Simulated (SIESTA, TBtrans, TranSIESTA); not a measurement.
**Transport through Au(111) with the stacking steps - + + -**

Aim: how much does the transmission of Au(111) with the stacking steps - + + - hang on the level of theory, and what does each level cost? The current runs along the third cell vector; the first and last atoms are layers of the leads.

Main program and level: SIESTA 5.4.2, TranSIESTA 5.4.2 and TBtrans 5.4.2; PBE, numerical atomic orbitals (DZP), PseudoDojo norm-conserving files converted to PSML; other levels are named step by step, in the first sound run; inputs show where later runs differ.

## 1. Set-up

The cell holds 16 atoms: 16 Au. Cell: a = 2.949 Å, b = 2.949 Å, c = 38.521 Å, α = 90.0°, β = 90.0°, γ = 60.0°. Regions: left electrode layer, 3 atoms (3 Au); scattering region, 10 atoms (10 Au); right electrode layer, 3 atoms (3 Au). The structure's axis is c.

Coordinates:

```
Au
1.0
     2.94864    0.00000    0.00000
     1.47432    2.55359    0.00000
     0.00000    0.00000   38.52081
Au
16
Direct
  0.00000 0.00000 0.03125
  0.33333 0.33333 0.09375
  0.66667 0.66667 0.15625
  0.00000 0.00000 0.21875
  0.33333 0.33333 0.28125
  0.66667 0.66667 0.34375
  0.33333 0.33333 0.40625
  0.66667 0.66667 0.46875
  0.00000 0.00000 0.53125
  0.66667 0.66667 0.59375
  0.00000 0.00000 0.65625
  0.33333 0.33333 0.71875
  0.66667 0.66667 0.78125
  0.00000 0.00000 0.84375
  0.33333 0.33333 0.90625
  0.66667 0.66667 0.96875
```

## 2. One principal layer of the lead

First the electrode alone: a periodic run of one principal layer, saved for the self-energies. Its Fermi level is the reference for all that follows.

ELEC.fdf reads:

```
SystemLabel ELEC
NumberOfAtoms 3
NumberOfSpecies 1
%block ChemicalSpeciesLabel
  1 79 Au
%endblock ChemicalSpeciesLabel
LatticeConstant 1.0 Ang
%block LatticeVectors
  2.948635 0.000000 0.000000
  1.474318 2.553593 0.000000
  0.000000 0.000000 7.222652
%endblock LatticeVectors
AtomicCoordinatesFormat Ang
%block AtomicCoordinatesAndAtomicSpecies
  0.000000 0.000000 1.203775 1
  1.474318 0.851198 3.611326 1
  2.948635 1.702395 6.018877 1
%endblock AtomicCoordinatesAndAtomicSpecies
XC.Functional GGA
XC.Authors PBE
PAO.BasisSize DZP
PAO.EnergyShift 0.01 Ry
PAO.SplitNorm 0.15
Mesh.Cutoff 300 Ry
ElectronicTemperature 300 K
Spin non-polarized
MaxSCFIterations 200
SCF.MustConverge true
SCF.DM.Tolerance 0.0001
SCF.H.Tolerance 0.001 eV
SCF.Mixer.Method Pulay
SCF.Mixer.Weight 0.05
SCF.Mixer.History 10
WriteMullikenPop 1
%block kgrid.MonkhorstPack
  10 0 0 0.0
  0 10 0 0.0
  0 0 14 0.0
%endblock kgrid.MonkhorstPack
Diag.ParallelOverK true
TS.HS.Save true
TS.DE.Save true
```

The run is started by

```bash
> OMP_NUM_THREADS=1 mpirun -n 4 siesta ELEC.fdf > dzp.lead.out
```

The log of the run:

```text
[set-up: chosen lines alone; mixer, timer, moment and ruler lines and repeats of a warning are left out throughout]
                           *  WELCOME TO SIESTA  *
reinit: Reading from file ELEC.fdf
reinit: System Label: ELEC
Semicore shell(s) with  8 electrons included in the valence for Au
%block PAO.Basis                 # Define Basis set
# WARNING: This information might be incomplete!
Au                    5                    # Species label, number of l-shells
 n=5   0   1                         # n, l, Nzeta
   2.437
   1.000
 n=6   0   2                         # n, l, Nzeta
   6.130      4.444
   1.000      1.000
 n=5   1   1                         # n, l, Nzeta
   2.867
   1.000
 n=6   1   1                         # n, l, Nzeta
   6.130
   1.000
 n=5   2   2                         # n, l, Nzeta
   4.668      3.122
   1.000      1.000
%endblock PAO.Basis
siesta: System type = bulk
initatomlists: Number of atoms, orbitals, and projectors:      3    57    75
redata: Spin configuration                          = none
redata: Mesh Cutoff                                 =   300.0000 Ry
redata: Max. number of SCF Iter                     =      200
Total number of electrons:    57.000000
siesta: k-grid: Number of k-points = 760
Attempting to read DM from file... Failed...
InitMesh: MESH = 30 x 30 x 80 = 72000
InitMesh: Mesh cutoff (required, used) =   300.000   339.069 Ry
[...]
iscf     Eharris(eV)        E_KS(eV)     FreeEng(eV)     dDmax    Ef(eV) dHmax(eV)
   scf:    1   -12069.544115   -12084.332703   -12084.337711  1.795386  0.643170 12.004225
   scf:    2   -12088.711014   -12086.561812   -12086.566583  0.102107  0.366677 10.622071
   scf:    3   -12097.850610   -12094.424525   -12094.426389  0.656159 -1.478472  0.139268
   scf:    4   -12094.395032   -12094.412785   -12094.414698  0.021450 -1.556364  0.293186
   scf:    5   -12094.431413   -12094.425797   -12094.427629  0.021847 -1.604208  0.020069
   scf:    6   -12094.425604   -12094.425710   -12094.427544  0.001255 -1.597349  0.022590
   scf:    7   -12094.425961   -12094.425860   -12094.427696  0.001782 -1.590698  0.007348
mix: Pulay -- inversion failed, > SVD [rank/size] 3 / 6
   scf:    8   -12094.425867   -12094.425864   -12094.427700  0.000396 -1.591829  0.000375
   scf:    9   -12094.425864   -12094.425864   -12094.427700  0.000023 -1.591833  0.000225
SCF Convergence by DM+H criterion
max |DM_out - DM_in|         :     0.0000228935
max |H_out - H_in|      (eV) :     0.0002246150
SCF cycle converged after 9 iterations
[...]
siesta: E_KS(eV) =           -12094.4259
[...]
Max    0.007491    constrained
[...]
siesta: Final energy (eV):
siesta:  Band Struct. =   -1877.687338
siesta:       Kinetic =    3465.732818
siesta:       Hartree =    2219.929076
siesta:         Edftu =       0.000000
siesta:       Eso     =       0.000000
siesta:    Ext. field =       0.000000
siesta:         Exch. =   -2001.146018
siesta:         Corr. =    -123.742737
siesta:     Bulk bias =       0.000000
siesta:   Exch.-corr. =   -2124.888755
siesta:  Ion-electron =   -8258.581048
siesta:       Ion-ion =   -7396.617955
siesta:       Ekinion =       0.000000
siesta: D3 dispersion =       0.000000
siesta:         Total =  -12094.425864
siesta:         Fermi =      -1.591833
[...]
WARNING: BASIS_ENTHALPY and BASIS_HARRIS_ENTHALPY files are deprecated. They will be removed in future releases.
[...]
Mulliken Atomic Populations:
Atom #   charge [q] valence [e]  Species
     1    -0.000013   19.000013  Au
     2     0.000027   18.999973  Au
     3    -0.000013   19.000013  Au
--------------------
 Total    -0.000000
[...]
Job completed
Job completed
```

Elapsed: 6.1 s, on 4 MPI ranks of Arm Neoverse V2, shared host; peak memory 0.65 GiB.

Numbers from this step:

```
free energy                                    : -12094.4277 eV
Fermi energy                                   : -1.592 eV
orbitals                                       : 57
largest coupling past the next principal layer : 0 eV
```

SIESTA lists orbital radii in bohr. The longest on the lead's atoms, 6.13 bohr, is 3.24 Å, so two such orbitals overlap up to 6.49 Å; the nearest atoms of layers two apart are 9.78 Å apart. The projectors of the pseudopotentials let the Hamiltonian reach a little farther than the overlap.

The open system couples each principal layer to its neighbours alone. The stored Hamiltonian has no element past the next layer.

## 3. Self-consistent junction, 0 V, case PBE, DZP

This step: PBE, numerical atomic orbitals (DZP), PseudoDojo norm-conserving files converted to PSML; open system by non-equilibrium Green functions (TranSIESTA 5.4.2).

The scattering region is made self-consistent with the leads attached; the density comes from a contour in the complex plane, and the charge is free to flow in or out.

DEV.fdf reads:

```
SystemLabel DEV
NumberOfAtoms 16
NumberOfSpecies 1
%block ChemicalSpeciesLabel
  1 79 Au
%endblock ChemicalSpeciesLabel
LatticeConstant 1.0 Ang
%block LatticeVectors
  2.948635 0.000000 0.000000
  1.474318 2.553593 0.000000
  0.000000 0.000000 38.520810
%endblock LatticeVectors
AtomicCoordinatesFormat Ang
%block AtomicCoordinatesAndAtomicSpecies
  0.000000 0.000000 1.203775 1
  1.474318 0.851198 3.611326 1
  2.948635 1.702395 6.018877 1
  0.000000 0.000000 8.426427 1
  1.474318 0.851198 10.833978 1
  2.948635 1.702395 13.241528 1
  1.474318 0.851198 15.649079 1
  2.948635 1.702395 18.056630 1
  0.000000 0.000000 20.464180 1
  2.948635 1.702395 22.871731 1
  0.000000 0.000000 25.279282 1
  1.474318 0.851198 27.686832 1
  2.948635 1.702395 30.094383 1
  0.000000 0.000000 32.501933 1
  1.474318 0.851198 34.909484 1
  2.948635 1.702395 37.317035 1
%endblock AtomicCoordinatesAndAtomicSpecies
XC.Functional GGA
XC.Authors PBE
PAO.BasisSize DZP
PAO.EnergyShift 0.01 Ry
PAO.SplitNorm 0.15
Mesh.Cutoff 300 Ry
ElectronicTemperature 300 K
Spin non-polarized
MaxSCFIterations 200
SCF.MustConverge true
SCF.DM.Tolerance 0.002
SCF.H.Tolerance 0.03 eV
TS.SCF.DM.Tolerance 0.0001
TS.SCF.H.Tolerance 2.205e-04 Ry
SCF.Mixer.Method Pulay
SCF.Mixer.Weight 0.05
SCF.Mixer.History 10
WriteMullikenPop 1
%block kgrid.MonkhorstPack
  10 0 0 0.0
  0 10 0 0.0
  0 0 2 0.0
%endblock kgrid.MonkhorstPack
%block TS.Elecs
  Left
  Right
%endblock TS.Elecs
%block TS.Elec.Left
  HS ELEC.TSHS
  DM-init bulk
  chemical-potential Left
  semi-inf-direction -A3
  electrode-position 1
  bulk true
  Eta 0.0001 eV
  Out-of-core true
  tbt.Out-of-core false
%endblock TS.Elec.Left
%block TS.Elec.Right
  HS ELEC.TSHS
  DM-init bulk
  chemical-potential Right
  semi-inf-direction +A3
  electrode-position end -1
  bulk true
  Eta 0.0001 eV
  Out-of-core true
  tbt.Out-of-core false
%endblock TS.Elec.Right
%block TS.ChemPots
  Left
  Right
%endblock TS.ChemPots
%block TS.ChemPot.Left
  mu V/2
  contour.eq
    begin
      C-Left
      T-Left
    end
%endblock TS.ChemPot.Left
%block TS.Contour.C-Left
  part circle
  from -130.0 eV + V/2 to -10 kT + V/2
  points 40
  method g-legendre
%endblock TS.Contour.C-Left
%block TS.Contour.T-Left
  part tail
  from prev to inf
  points 10
  method g-fermi
%endblock TS.Contour.T-Left
%block TS.ChemPot.Right
  mu -V/2
  contour.eq
    begin
      C-Right
      T-Right
    end
%endblock TS.ChemPot.Right
%block TS.Contour.C-Right
  part circle
  from -130.0 eV - V/2 to -10 kT - V/2
  points 40
  method g-legendre
%endblock TS.Contour.C-Right
%block TS.Contour.T-Right
  part tail
  from prev to inf
  points 10
  method g-fermi
%endblock TS.Contour.T-Right
TS.Elecs.Neglect.Principal true
TS.Contours.Eq.Pole 2.5 eV
%block TS.Contours.nEq
  neq
%endblock TS.Contours.nEq
%block TS.Contour.nEq.neq
  part line
  from -|V|/2 - 5 kT to |V|/2 + 5 kT
  delta 0.02 eV
  method mid-rule
%endblock TS.Contour.nEq.neq
Diag.ParallelOverK true
SaveElectrostaticPotential true
DM.UseSaveDM true
SolutionMethod transiesta
TS.Voltage 0 eV
TS.SCF.dQ.Converge false
TS.Contours.nEq.Eta 0.005 eV
```

The run is started by

```bash
> OMP_NUM_THREADS=1 mpirun -n 4 siesta DEV.fdf > dzp.scf0.out
```

The log of the run:

```text
[set-up: chosen lines alone; mixer, timer, moment and ruler lines and repeats of a warning are left out throughout]
                           *  WELCOME TO SIESTA  *
reinit: Reading from file DEV.fdf
reinit: System Label: DEV
Semicore shell(s) with  8 electrons included in the valence for Au
# WARNING: This information might be incomplete!
siesta: System type = bulk
initatomlists: Number of atoms, orbitals, and projectors:     16   304   400
redata: Spin configuration                          = none
redata: Mesh Cutoff                                 =   300.0000 Ry
redata: Max. number of SCF Iter                     =      200
Total number of electrons:   304.000000
siesta: k-grid: Number of k-points = 116
Electrode: Left has very few k-points in the semi-infinite direction, at least 20 is recommended.
ts: Voltage                                         =    0.0000 Volts
ts: Electronic temperature                          =  300.000000 K
ts: Solution method                                 =    BTD
ts:           >> Electrodes <<
ts: >> Left
ts:   Semi-infinite direction for electrode         = negative wrt. E3
ts:   Chemical shift                                =    0.000000 eV
ts:   Electronic temperature                        =  300.000000 K
ts:   Bulk H, S in electrode region                 =    T
ts: >> Right
ts:   Semi-infinite direction for electrode         = positive wrt. E3
ts:   Chemical shift                                =    0.000000 eV
ts:   Electronic temperature                        =  300.000000 K
ts:   Bulk H, S in electrode region                 =    T
ts:            >> Residual contour <<
ts:    Number of poles                              =   16
ts:          >> Equilibrium contour <<
 Left principal cell is perfect!
 Right principal cell is perfect!
Attempting to read DM, EDM from TSDE file... Failed...
Attempting to read DM from file... Failed...
transiesta: Initialization run using siesta
InitMesh: MESH = 30 x 30 x 432 = 388800
InitMesh: Mesh cutoff (required, used) =   300.000   347.599 Ry
[...]
iscf     Eharris(eV)        E_KS(eV)     FreeEng(eV)     dDmax    Ef(eV) dHmax(eV)
   scf:    1   -64368.810984   -64449.071879   -64449.100540  1.844693  0.628753 14.887017
   scf:    2   -64309.271570   -64410.570707   -64410.588557  0.206494  0.555827149.749310
   scf:    3   -64441.843624   -64426.970598   -64426.990176  0.023778  0.467791126.055560
   scf:    4   -64403.900501   -64464.276190   -64464.298111  0.309169 -0.615765 70.443322
   scf:    5   -64401.673861   -64447.173351   -64447.184604  0.627566 -3.117820145.500916
   scf:    6   -64501.893925   -64477.410070   -64477.424020  0.065702 -2.919713 99.027444
   scf:    7   -64510.671506   -64497.601475   -64497.614539  0.106304 -2.794864 46.651887
   scf:    8   -64494.567913   -64496.125367   -64496.138304  0.009282 -2.807249 52.165937
   scf:    9   -64495.355047   -64495.742605   -64495.755527  0.002279 -2.809760 53.490662
   scf:   10   -64505.863410   -64503.155374   -64503.168773  0.062913 -2.752465 12.359433
   scf:   11   -64494.633801   -64499.778595   -64499.792115  0.031460 -2.823817 36.961360
   scf:   12   -64503.090136   -64503.528410   -64503.541448  0.060808 -2.735176  2.458342
   scf:   13   -64502.814709   -64503.251777   -64503.264940  0.036896 -2.741987  6.051607
   scf:   14   -64498.242678   -64502.180925   -64502.194016  0.140293 -2.761736 12.762033
   scf:   15   -64502.785350   -64502.499379   -64502.512767  0.016340 -2.776867 12.523173
   scf:   16   -64503.853916   -64503.463077   -64503.476295  0.040703 -2.839110  5.373159
   scf:   17   -64503.578585   -64503.532289   -64503.545537  0.018882 -2.844405  2.974384
   scf:   18   -64503.563168   -64503.550511   -64503.563778  0.007966 -2.842700  1.626842
   scf:   19   -64503.559359   -64503.557831   -64503.571157  0.007255 -2.843647  0.145062
   scf:   20   -64503.557819   -64503.557858   -64503.571173  0.001370 -2.852637  0.161866
   scf:   21   -64503.557901   -64503.557893   -64503.571213  0.000739 -2.856869  0.188468
   scf:   22   -64503.558014   -64503.557996   -64503.571327  0.000979 -2.857300  0.014957
SCF Convergence by DM+H criterion
max |DM_out - DM_in|         :     0.0009787316
max |H_out - H_in|      (eV) :     0.0149568600
SCF cycle converged after 22 iterations
[...]
*  WELCOME TO TRANSIESTA  *
[...]
transiesta: Initializing bulk DM in electrodes.
[...]
transiesta: Charge distribution, target =    304.00000
Total charge                  [Q]  :    303.99948
Device                        [D]  :    189.57985
Left                          [E1] :    56.57919
Left                 / device [C1] :     0.42071
Right                         [E2] :    56.57919
Right                / device [C2] :     0.41974
Other                         [O]  :      0.42081
Excess charge                [dQ]  : -5.16395E-04
ts-q:         D        E1        C1        E2        C2         dQ
ts-q:   189.577    56.579     0.425    56.579     0.429  0.102E-01
[...]
iscf     Eharris(eV)        E_KS(eV)     FreeEng(eV)     dDmax    Ef(eV) dHmax(eV)
ts-scf:    1   -71833.501333   -71833.339930   -71833.339930  0.010392 -2.857300  0.756638
ts-q:   189.633    56.579     0.430    56.579     0.419  0.615E-01
ts-scf:    2   -71833.029503   -71833.267338   -71833.267338  0.014688 -2.857300  4.914320
ts-q:   189.570    56.579     0.423    56.579     0.422 -0.535E-02
ts-scf:    3   -71832.995409   -71833.211076   -71833.211076  0.010735 -2.857300  0.525156
ts-q:   189.579    56.579     0.423    56.579     0.425  0.654E-02
ts-scf:    4   -71833.333086   -71833.266963   -71833.266963  0.004272 -2.857300  0.372867
ts-q:   189.576    56.579     0.424    56.579     0.424  0.356E-02
ts-scf:    5   -71833.259708   -71833.265598   -71833.265598  0.001090 -2.857300  0.073756
ts-q:   189.577    56.579     0.423    56.579     0.423  0.271E-02
ts-scf:    6   -71833.221666   -71833.244203   -71833.244203  0.001080 -2.857300  0.026242
ts-q:   189.577    56.579     0.423    56.579     0.423  0.217E-02
ts-scf:    7   -71833.230811   -71833.237846   -71833.237846  0.000169 -2.857300  0.015000
ts-q:   189.577    56.579     0.423    56.579     0.423  0.172E-02
ts-scf:    8   -71833.224066   -71833.231248   -71833.231248  0.000180 -2.857300  0.013242
ts-q:   189.577    56.579     0.423    56.579     0.423  0.165E-02
ts-scf:    9   -71833.224294   -71833.227815   -71833.227815  0.000209 -2.857300  0.010015
ts-q:   189.577    56.579     0.423    56.579     0.422  0.158E-02
ts-scf:   10   -71833.224045   -71833.225975   -71833.225975  0.000186 -2.857300  0.008390
ts-q:   189.577    56.579     0.423    56.579     0.422  0.158E-02
ts-scf:   11   -71833.228073   -71833.227025   -71833.227025  0.000163 -2.857300  0.003966
ts-q:   189.577    56.579     0.423    56.579     0.422  0.162E-02
ts-scf:   12   -71833.227956   -71833.227460   -71833.227460  0.000029 -2.857300  0.002270
SCF Convergence by DM+H criterion
max |DM_out - DM_in|         :     0.0000285601
max |H_out - H_in|      (eV) :     0.0022697796
     Q(TS) - Q(dev)          :     0.0016244136
SCF cycle converged after 12 iterations
[...]
siesta: E_KS(eV) =           -64503.5987
[...]
Max    0.043775    constrained
[...]
Max    0.043775    constrained
[...]
transiesta: Charge distribution, target =    304.00000
Total charge                  [Q]  :    304.00162
Device                        [D]  :    189.57735
Left                          [E1] :    56.57919
Left                 / device [C1] :     0.42272
Right                         [E2] :    56.57919
Right                / device [C2] :     0.42237
Other                         [O]  :      0.42081
Excess charge                [dQ]  :  1.62441E-03
[...]
siesta: Final energy (eV):
siesta:  Band Struct. =  -10398.989305
siesta:       Kinetic =   18484.371334
siesta:       Hartree =   11455.458432
siesta:         Edftu =       0.000000
siesta:       Eso     =       0.000000
siesta:    Ext. field =       0.000000
siesta:         Exch. =  -10672.905796
siesta:         Corr. =    -659.958332
siesta:     Bulk bias =       0.000000
siesta:   Exch.-corr. =  -11332.864128
siesta:  Ion-electron =  -43662.384308
siesta:       Ion-ion =  -39448.180022
siesta:       Ekinion =       0.000000
siesta: D3 dispersion =       0.000000
siesta:         Total =  -64503.598692
ts:         E-dN  =       0.000000
ts:     Band Stru =   -6497.955025
ts:       Kinetic =   11559.341736
ts:      Ion-elec =  -44066.983478
ts:         Total =  -71833.227460
siesta:         Fermi =      -2.857300
siesta: Atomic forces (eV/Ang):
siesta:      1   -0.000000    0.000000    0.000209
siesta:      2   -0.000001   -0.000001    0.015465
siesta:      3    0.000001    0.000001    0.017001
siesta:      4    0.000000    0.000000   -0.014354
siesta:      5   -0.000001   -0.000001   -0.041214
siesta:      6   -0.000003   -0.000002   -0.040428
siesta:      7    0.000003    0.000001    0.043775
siesta:      8    0.000001    0.000001   -0.000033
siesta:      9   -0.000004   -0.000002   -0.043688
siesta:     10    0.000005    0.000003    0.040219
siesta:     11    0.000000    0.000000    0.041050
siesta:     12   -0.000001   -0.000001   -0.001164
siesta:     13    0.000001    0.000001    0.026022
siesta:     14   -0.000000    0.000000   -0.028509
siesta:     15   -0.000001   -0.000001   -0.014139
siesta:     16    0.000001    0.000001   -0.000208
siesta: ----------------------------------------
siesta:    Tot    0.000000   -0.000000    0.000003
[...]
WARNING: BASIS_ENTHALPY and BASIS_HARRIS_ENTHALPY files are deprecated. They will be removed in future releases.
[...]
Mulliken Atomic Populations:
Atom #   charge [q] valence [e]  Species
     1    -0.000013   19.000013  Au
     2     0.000002   18.999998  Au
     3    -0.000940   19.000940  Au
     4     0.000369   18.999631  Au
     5     0.006264   18.993736  Au
     6    -0.006425   19.006425  Au
     7    -0.006342   19.006342  Au
     8     0.012644   18.987356  Au
     9    -0.006434   19.006434  Au
    10    -0.006307   19.006307  Au
    11     0.006205   18.993795  Au
    12    -0.000220   19.000220  Au
    13     0.000352   18.999648  Au
    14    -0.000774   19.000774  Au
    15     0.000009   18.999991  Au
    16    -0.000013   19.000013  Au
--------------------
 Total    -0.001624
[...]
Job completed
Job completed
```

Elapsed: 1.8 min, on 4 MPI ranks; peak memory 0.86 GiB.

Numbers from this step:

| Property | Result |
| --- | --- |
| orbitals | 304 |
| excess charge of the open region | 0.00162 e |

The open region is not held to a fixed charge; it ends 0.0016 electron over neutrality, which is small.

[end of part 1 of 4]

[Logs are printed without paths, hosts, clocks, repeated set-up lines and the standing remarks that a program may print on its own settings, such as how far it seeks lower states.]

[Hosts, paths, dates, database ids (printed as entryN), source tags and the programs' standing remarks are cut or masked in the printed files.]

[The hand estimate by Mott's formula is printed only where it lies within 25 % of the full integral.]
